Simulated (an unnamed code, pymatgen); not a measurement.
**What cell gives these lines?**

A single-phase powder gives the lines below with X-rays of λ = 0.7293 Å. It contains Ru, Fe and C.

The pattern is calculated, not measured: kinematic powder X-ray diffraction, neutral independent atoms without anomalous dispersion, Lorentz-polarisation factor of an unpolarised beam without monochromator (pymatgen; isotropic B of 0.85 Å² (Ru), 1.09 Å² (Fe) and 1.55 Å² (C)). Listed are lines of intensity 0.1 or more between 0° and 65°.

```tsv
2θ (°)	d (Å)	I
10.576	3.9568	7.9
14.978	2.7979	2.3
18.370	2.2844	100.0
21.243	1.9784	53.9
23.785	1.7695	3.3
26.093	1.6153	1.3
30.219	1.3989	33.0
32.100	1.3189	1.5
33.887	1.2512	0.6
35.595	1.1930	32.5
37.235	1.1422	9.7
38.815	1.0974	0.6
40.342	1.0575	0.7
43.263	0.9892	3.8
44.665	0.9597	0.7
46.033	0.9326	0.3
47.370	0.9077	9.6
48.679	0.8848	9.1
49.963	0.8634	0.5
51.222	0.8436	0.1
53.678	0.8077	5.8
54.877	0.7914	0.2
56.058	0.7760	0.3
57.223	0.7615	5.3
59.510	0.7348	0.4
60.633	0.7224	0.2
62.843	0.6995	1.3
63.931	0.6888	0.2
```

Q: What are the crystal system, the lattice parameters and the possible space groups?

Take 1/d² = (2 sin θ/λ)² for each line. The values are whole multiples N of one number, 0.063873 Å⁻², so the metric is cubic with N = h² + k² + l².

| 2θ (°) | 1/d² (Å⁻²) | N | hkl | a = d√N (Å) |
| --- | --- | --- | --- | --- |
| 10.576 | 0.06388 | 1 | 100 | 3.9566 |
| 14.978 | 0.12775 | 2 | 110 | 3.9566 |
| 18.370 | 0.19162 | 3 | 111 | 3.9568 |
| 21.243 | 0.25550 | 4 | 200 | 3.9567 |
| 23.785 | 0.31938 | 5 | 210 | 3.9567 |
| 26.093 | 0.38324 | 6 | 211 | 3.9568 |
| 30.219 | 0.51099 | 8 | 220 | 3.9568 |
| 32.100 | 0.57486 | 9 | 221, 300 | 3.9568 |
| 33.887 | 0.63872 | 10 | 310 | 3.9568 |
| 35.595 | 0.70260 | 11 | 311 | 3.9568 |
| 37.235 | 0.76649 | 12 | 222 | 3.9567 |
| 38.815 | 0.83036 | 13 | 320 | 3.9567 |
| 40.342 | 0.89421 | 14 | 321 | 3.9568 |
| 43.263 | 1.02198 | 16 | 400 | 3.9568 |

(The table shows the first 14 lines; the rest index alike.) Cell: a = 3.9568 Å; volume 61.9 Å³.

In the true structure no condition holds for general hkl: the lattice is primitive. The space group sets no further condition on zones or rows. Absences alone leave P23, Pm-3, P432, P-43m and Pm-3m; intensities must choose among them.

The lines alone don't give the cell's content. In the model, 1 formula unit of FeRu3C fills the cell, 12.4 Å³ a site, density 9.95 g/cm³.

The pattern was computed from this structure, FeRu3C, Pm-3m (no. 221):

| site | atom | x | y | z |
| --- | --- | --- | --- | --- |
| 3c | Ru | 1/2 | 1/2 | 0 |
| 1a | Fe | 0 | 0 | 0 |
| 1b | C | 1/2 | 1/2 | 1/2 |

A made-up structure: cell and coordinates come from a PBEsol relaxation of a made-up starting structure.

What the underlying runs cost (FeRu3C), all on 4 threads of Arm Neoverse V1, shared host:

| program | run | level | atoms | k-mesh | cutoff | wall time |
| --- | --- | --- | --- | --- | --- | --- |
| pymatgen | X-ray powder pattern | – | – | – | – | 1.4 s |
| unnamed code | cell relaxation | PBEsol, spin-polarised | 5 | 7×7×7 | 420 eV | 19 s |

[Logs are printed without paths, hosts, clocks, repeated set-up lines and the standing remarks that a program may print on its own settings, such as how far it seeks lower states.]

[A formula made up here can match a known compound.]
